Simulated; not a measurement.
# W(100): dipole of the cell against applied field, fitted and tested on a withheld row

System: W(100), 6 W in the cell. Cell as run: a = 3.160, b = 3.160, c = 25.900 Å, angles 90.0, 90.0, 90.0°, 6 atoms. From the study “How W(100) screens a field”.

Method: plane-wave DFT, LDA, built-in PAW; screening of a field by a metal slab. The program's warnings: vacuum below Fermi and xc potential rough in thin density. The atoms are held at bulk positions with the tabulated experimental lattice constant.

The table, with one value held back:

```
applied field (V/Å)  dipole of the cell (e·Å)
               -0.2                   -0.1322
               -0.1                   -0.0661
              -0.05                   -0.0330
                  0                    0.0000
               0.05                    0.0330
                0.1                    0.0661
                0.2                    0.1322
                0.4                         ?
```

Q: What dipole of the cell should the row at applied field = 0.4 V/Å hold? Fit a suitable law to the other rows.

**Law.** In a weak field the induced dipole is proportional to the field, so the points should lie on a straight line whose intercept is the permanent dipole. In symbols, p = c0 + c1 F, with dipole of the cell in e·Å.

**Fit.** Least squares on 7 rows: the means are -3.9651e-18 for F and -3.9651e-18 for the value; the sums about the means are Sxx = 0.105 and Sxy = 0.0694. So c1 = Sxy/Sxx = 0.660952 and c0 = -3.9651e-18 − c1 × (-3.9651e-18) = 0.

```
applied field (V/Å)  computed       fit  computed − fit
               -0.2   -0.1322  -0.13219        -0.00001
               -0.1   -0.0661  -0.06610         0.00000
              -0.05   -0.0330  -0.03305         0.00005
                  0    0.0000   0.00000         0.00000
               0.05    0.0330   0.03305        -0.00005
                0.1    0.0661   0.06610         0.00000
                0.2    0.1322   0.13219         0.00001
```

The slope, 0.661 e Å²/V, is the response of the cell; times 14.40 eV Å it is a polarisability volume α of 9.52 Å³. Over the cell's area of 9.986 Å², 4πα/A = 12 Å, which in a slab model is d (1 − 1/ε).

**Prediction.** At applied field = 0.4 V/Å the law predicts 0.26438 e·Å. The computed value is 0.2648 e·Å, 0.00042 above the prediction (0.2 % of it). The row lies beyond the fitted rows, so this is an extrapolation. The miss is 16 times the rms residual of the fit, 0.00003.

Measured cost of this study's runs, whether or not they are used above (SCF, LDA, W, 6 atoms, k-mesh 16×16×1, cutoff 420 eV): 8 runs, 46 to 60 s each, on 2 threads of Arm Neoverse V1, shared host.

[Logs are printed without paths, hosts, clocks, repeated set-up lines and the standing remarks that a program may print on its own settings, such as how far it seeks lower states.]

[Hosts, paths, dates, database ids (printed as entryN), source tags and the programs' standing remarks are cut or masked in the printed files.]

[Maps of the electrostatic potential energy from the program leave out the sawtooth potential of an applied field or a dipole correction, so their vacuum need not be flat; planar profiles and work functions include it.]
